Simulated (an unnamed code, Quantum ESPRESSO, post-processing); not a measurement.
# Screening and band shifts of 1T-IrS2, 1 layer, part 5 of 6

Aim: how 1T-IrS2, 1 layer screens a field along its normal, and what the field does to its bands.

Quantum ESPRESSO 7.5; plane-wave DFT, PBE, GBRV ultrasoft pseudopotentials; geometry and cross-check by the unnamed code with PAW datasets.

So far. Step 12 (Electrostatic potential): The slope in the vacuum is -0.200 eV/Å for an applied -0.20 V/Å, as it should be. Step 13 (Band structure: field -0.2 V/Å): Upper empty bands that drop with the field can be states of the vacuum, held by the sawtooth; they depend on the cell's width.

### Step 14. Valence density

The density shows how far the electrons spill into the vacuum.

Input file f0.rho.in:

```
&inputpp
  prefix = 'f0'
  outdir = './out'
  filplot = 'f0.rho.dat'
  plot_num = 0
/
```

The run is started by

```
$ OMP_NUM_THREADS=1 mpirun -n 4 pp.x -in f0.rho.in > f0.rho.out
```

Numbers of over 12 decimals in the logs are rounded to 6 here.

What it wrote:

```text
[banner, memory and clock lines left out]
Program POST-PROC v.7.5 starts

          URL

     ./out/f0.save/

     IMPORTANT: XC functional enforced from input :
     Exchange-correlation= PBE
                           (   1   4   3   4   0   0   0)
     Any further DFT definition will be discarded
     Please, verify this is what you really want

     negative rho (up, down):  3.118E-01 0.000E+00

     Adding external electric field

     Computed dipole along edir(3) :
        Dipole                0.0000 Ry au,          0.0001 Debye
        Dipole field          0.0000 Ry au,

        Potential amp.       -0.0000 Ry
        Total length         35.6074 bohr

     Calling punch_plot, plot_num =   0
     Writing data to file  f0.rho.dat
     Message from routine chdens:
     namelist plot not found or invalid, exiting
```

This step gave:

```
electrons by integration : 27.00 e
```

Mean over planes. The valence density, planar mean by z:

z (Å), valence density, planar mean (e/Å³) and a bar:
```
      5.0       0.00 
      5.5       0.00 
      6.0       0.00 
      6.5       0.00 
      7.0       0.01 
      7.5       0.07 ##
      8.0       0.24 #######
      8.5       0.38 ##########
      9.0       0.56 ###############
      9.5       1.11 ##############################
     10.0       1.10 ##############################
     10.5       0.66 ##################
     11.0       0.41 ###########
     11.5       0.29 ########
     12.0       0.10 ###
     12.5       0.02 #
     13.0       0.00 
     13.5       0.00 
     14.0       0.00 
     14.5       0.00
```

Valence density in the ca plane at fractional y = 0.333, with atoms of S within 0.2 Å of it. It is the smooth field of the valence electrons, not physical close to the nuclei.

Ten even steps from '0' (0.0 e/Å³) to '9' (1.1 e/Å³), each cell a mean:
```
00000000000000000013565422211000000000000000
00000000000000000138889521000000000000000000
00000000000000000159778621000000000000000000
00000000000000000149778521000000000000000000
00000000000000000025887421110000000000000000
00000000000000000002344333322100000000000000
00000000000000000000123455543100000000000000
00000000000000000000113566654200000000000000
00000000000000000001123444432100000000000000
```
Columns run along c (16.0 Å, from fractional 0.06 to 0.88 of the cell), rows up along a (3.6 Å). Atoms in or near the plane, at fractional coordinates: S at (0.44, 0.67).

The density integrates to 27.000 electrons, as the 27 of the input ask.

### Step 15. Valence density

Input file f2.rho.in:

```
&inputpp
  prefix = 'f2'
  outdir = './out'
  filplot = 'f2.rho.dat'
  plot_num = 0
/
```

The run is started by

```
$ OMP_NUM_THREADS=1 mpirun -n 4 pp.x -in f2.rho.in > f2.rho.out
```

### Step 16. Charge moved by a field of 0.2 V/Å

This step gave:

```
largest charge moved across a plane : 0.001097 e/Å²
dipole step                         : -0.8942 eV
```

The planar mean oscillates, so the rows of the table below give means over windows of 1 Å about each position, cut where the curve ends. Its maxima inside the range that stand out by 2 % of the span (Å: e/Å³): 7.7: 7.8e-4, 9.1: 1.9e-4, 11.0: -2.6e-5. Its minima: 8.6: 3.1e-5, 10.6: -1.9e-4, 11.9: -8.0e-4.

The planar mean by z; means over each step:

```csv
z (Å),planar mean (e/Å³)
2,1.1e-8
3,1.0e-7
4,9.6e-7
5,8.8e-6
6,7.0e-5
7,4.1e-4
8,5.1e-4
9,9.3e-5
10,-3.4e-5
11,-1.4e-4
12,-6.7e-4
13,-2.2e-4
14,-2.9e-5
15,-2.9e-6
16,-2.7e-7
17,-2.4e-8
```

Running integral, electrons below z against z:

```csv
z (Å),"running integral, electrons below z (e/Å²)"
3.0,4.3e-8
3.5,1.3e-7
4.0,4.0e-7
4.5,1.2e-6
5.0,3.7e-6
5.5,1.1e-5
6.0,3.2e-5
6.5,8.9e-5
7.0,2.3e-4
7.5,5.3e-4
8.0,8.9e-4
8.5,0.00101
9.0,0.00105
9.5,0.00110
10.0,0.00110
10.5,0.00105
11.0,0.00100
11.5,9.0e-4
12.0,5.3e-4
12.5,2.3e-4
13.0,8.3e-5
13.5,2.8e-5
14.0,9.2e-6
14.5,2.8e-6
15.0,8.6e-7
15.5,2.6e-7
16.0,7.7e-8
```

### Step 17. Polarisability from the dipole between 0 and 0.1 V/A

Numbers from this step:

- change of slope in the vacuum: 0.10000 eV/Å
- polarisability a cell: 3.903 Å³
- sheet polarisability 4πα/A: 4.465 Å

Table of change of the potential energy, second field less first by z:

```
z (Å)  change of the potential energy, second field less first (eV)
    0                                                        -0.378
    1                                                        -0.657
    2                                                        -0.557
    3                                                        -0.457
    4                                                        -0.357
    5                                                        -0.257
    6                                                        -0.158
    7                                                       -0.0666
    8                                                       -0.0123
    9                                                      -0.00153
   10                                                        1.8e-4
   11                                                       0.00463
   12                                                        0.0256
   13                                                         0.100
   14                                                         0.197
   15                                                         0.296
   16                                                         0.396
   17                                                         0.496
   18                                                         0.596
   19                                                         0.676
```

### Step 18. Dipole against field

Table of dipole along the normal, dipole moment by applied field:

| applied field (V/Å) | dipole along the normal, dipole moment (e·Å) |
| --- | --- |
| -0.200 | -0.0543 |
| 0.000 | 2.1e-5 |
| 0.100 | 0.0271 |
| 0.200 | 0.0543 |

### Step 19. The same in the unnamed code: field 0.1 V/Å

A second code with its own PAW datasets, on the same atoms.

Level of this step: plane-wave DFT, PBE, unnamed-code PAW (unnamed code).

Input file input.yaml:

```yaml
crystal:
  lattice:
    - [3.5618096839, 0.0, 0.0]
    - [-1.780904842, 3.0846176697, 0.0]
    - [0.0, 0.0, 19.6277552362]
  atoms:
    - { symbol: S, position: [0.6666666667, 0.3333333333, 0.439148526] }
    - { symbol: Ir, position: [0.0, 0.0, 0.4999999934] }
    - { symbol: S, position: [0.3333333333, 0.6666666667, 0.5608514806] }
kpoints:
  mp_grid: { grid: [12, 12, 1] }
hamiltonian:
  xc: pbe
scf:
  occupations: { method: fermi_dirac, width: 0.054 }
  convergence: { dr2_threshold: 1.0e-09 }
efield:
  axis: 3
  dipole_correction: true
  ramp_position: 0.97
  ramp_width: 0.04
  amplitude: 0.1
output:
  write_potential: true
  write_density: true
  volumetric_format: npy
```

The run is started by

```
$ dft run input.yaml --threads 4 --pin off --max-ram 8192MiB --backend cpu --events-out ev --progress --plain --runs-dir out
```

What it wrote:

```text
[...]
Crystal: 3 atoms, lattice volume = 215.647 Å³
Basis set: ecut = 420 eV, 4175 PW (Γ)
Bands: 19, of which v1, the nominal top of the filled ones, is band 15 counted from 1 (14 counted from 0)
Symmetry: 6 space group operations
k-points: 19 of 144 (time reversal used)
[...]
SCF iter  10: F=-13740.146670 eV  HF=-13740.146670 eV  |F-HF|=9.82e-11  |Δ(HF+E_count)|=  2.02e-10  Δρ=2.73e-7  dr2=1.59e-10  ethr=3.45e-12  p=0.027 e·Å  D=2.28e-2 V/Å  ΔV_dip=-0.45 eV  dr2_dipole=6.32e-14  V_vac-E_F(+/−)=6.47/5.14 eV  ⟨swp⟩=4.5  Hψ=1083  notcnv=0
SCF 1 converged in 10 iterations: F = -13740.146670 eV  dr2 = 1.59e-10
[...]
WARN: The output density's exchange-correlation potential varies sharply where the density is thin. Do not read a vacuum level from v_tot or v_xc, or from such a field of the output density. On a cell that repeats whose density bears no net charge and no dipole along the vacuum's axis use v_es (v_loc + v_h of the components); under efield.dipole_correction with no amplitude use v_es + v_field, which holds any externa [...]
SCF converged after 10 iterations
Free energy (F): -13740.146670 eV
[...]
Internal energy: -13740.115474 eV  (E = F + TS)
E sigma→0 (E₀):  -13740.131072 eV
Entropy (-TS):   -0.031196 eV (-10.399 meV/atom)
Fermi energy:    -1.690336 eV
Dipole field:    D = 0.022787 V/Å  (p = 0.027156 e·Å, saw-weighted, corrected)
Work function:   not extracted (applied field tilts the vacuum); planar V_es + V_field profile in the machine report
[...]
--- Band table (eV; the first three rows and the last of 19) ---
  k-point 0: bands = [... 11 lower, -2.7503, -2.3300, -2.3300, -1.9656, 2.0058, 2.0058, 3.2713, 3.7051]
  k-point 1: bands = [... 11 lower, -2.7720, -2.5821, -2.1822, -1.6067, 1.5317, 1.8668, 3.4279, 3.8934]
  k-point 2: bands = [... 11 lower, -3.1322, -2.2681, -1.9609, -1.3864, 0.7757, 1.6064, 3.8172, 4.2959]
  k-point 18: bands = [... 11 lower, -4.2113, -3.5518, -1.9058, -1.8995, 0.9212, 0.9299, 5.4046, 7.0588]
```

Wall time 3.2 s (4 threads); peak memory 0.45 GiB; 12 s of CPU time.

Numbers from this step:

* free energy: -13740.1467 eV
* energy at zero smearing: -13740.1311 eV
* smearing term TS: 0.03120 eV
* Fermi energy: -1.690 eV
* dipole along the normal: 0.02716 e·Å

At 0.1 V/Å the unnamed code's dipole is 0.0272 e Å against 0.0271 from pw.x.

### Step 20. The same in the unnamed code: field -0.1 V/Å

input.yaml, as its differences from the input of step 19:

```diff
@@ -21,3 +21,3 @@
   ramp_width: 0.04
-  amplitude: 0.1
+  amplitude: -0.1
 output:
```

What it wrote:

```text
[...]
Crystal: 3 atoms, lattice volume = 215.647 Å³
Basis set: ecut = 420 eV, 4175 PW (Γ)
Bands: 19, of which v1, the nominal top of the filled ones, is band 15 counted from 1 (14 counted from 0)
Symmetry: 6 space group operations
k-points: 19 of 144 (time reversal used)
[...]
--- Band table (eV; the first three rows and the last of 19) ---
  k-point 0: bands = [... 11 lower, -2.7806, -2.3603, -2.3603, -1.9959, 1.9755, 1.9755, 3.2455, 3.6748]
  k-point 1: bands = [... 11 lower, -2.8023, -2.6124, -2.2125, -1.6370, 1.5014, 1.8365, 3.4031, 3.8632]
  k-point 2: bands = [... 11 lower, -3.1625, -2.2984, -1.9913, -1.4167, 0.7453, 1.5761, 3.7940, 4.2662]
  k-point 18: bands = [... 11 lower, -4.2416, -3.5821, -1.9361, -1.9298, 0.8908, 0.8996, 5.3743, 7.0285]
[key lines of the parts left out:]
SCF converged after 10 iterations
Free energy (F): -13740.146669 eV
Fermi energy:    -1.720646 eV
Dipole field:    D = -0.022783 V/Å  (p = -0.027151 e·Å, saw-weighted, corrected)
```

The job ended after 3.1 s (4 threads; peak memory 0.45 GiB; 12 s of CPU time).

Read from the output:

```
Fermi energy            : -1.721 eV
dipole along the normal : -0.02715 e·Å
```

### Step 21. Dipole against field, the unnamed code

Dipole along the normal, dipole moment against applied field:

```
applied field (V/Å)  dipole along the normal, dipole moment (e·Å)
            -0.1000                                       -0.0272
             0.0000                                        2.1e-6
             0.1000                                        0.0272
```

(Continued in part 6 of 6.)

[Logs are printed without paths, hosts, clocks, repeated set-up lines and the standing remarks that a program may print on its own settings, such as how far it seeks lower states.]

[Hosts, paths, dates, database ids (printed as entryN), source tags and the programs' standing remarks are cut or masked in the printed files.]

[Maps of the electrostatic potential energy from the unnamed code leave out the sawtooth potential of an applied field or a dipole correction, so their vacuum need not be flat; planar profiles and work functions include it.]
